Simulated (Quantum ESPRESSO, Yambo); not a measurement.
Planning a run of Quantum ESPRESSO 7.5 on BiTeI (1T monolayer (Janus)). The input:

```
&control
  calculation = 'nscf'
  prefix = 'x'
  outdir = 'o'
  pseudo_dir = 'pseudo'
/
&system
  ibrav = 0
  nat = 3
  ntyp = 3
  ecutwfc = 88.0
  nbnd = 128
  force_symmorphic = .true.
  noncolin = .true.
  lspinorb = .true.
/
&electrons
  conv_thr = 1e-9
  electron_maxstep = 80
  diago_full_acc = .true.
  diago_thr_init = 5e-6
/
ATOMIC_SPECIES
  Bi 208.98 Bi.upf
  Te 127.6 Te.upf
  I 126.9 I.upf
CELL_PARAMETERS angstrom
  4.4266797409 0.0000000003 0.0000000000
  -2.2133398707 3.8336171099 0.0000000000
  0.0000000000 0.0000000000 16.0000000000
ATOMIC_POSITIONS crystal
  Bi 0.0000000000 0.0000000000 0.5075591276
  Te 0.3333333333 0.6666666667 0.6141496707
  I 0.6666666667 0.3333333333 0.3782912017
K_POINTS automatic
  12 12 1 0 0 0
```

```sh
OMP_NUM_THREADS=1 mpirun -n 8 pw.x -nk 4 -in pw.in > pw.out
```

Estimate wall time and host memory on 8 MPI ranks of Arm Neoverse V2, shared host.

It took 3 min; on shared hardware allow 91 s to 6.1 min. Peak host memory was 2.9 GiB.

[Paths, hosts, dates, memory and timing lines, banners, echoed tables and standing remarks are left out of the program output.]

[Logs are printed without paths, hosts, clocks, repeated set-up lines and the standing remarks that a program may print on its own settings, such as how far it seeks lower states.]

[Runs of the session that timed out or met a known fault of the program may be left out.]

[Hosts, paths, dates, database ids (printed as entryN), source tags and the programs' standing remarks are cut or masked in the printed files.]
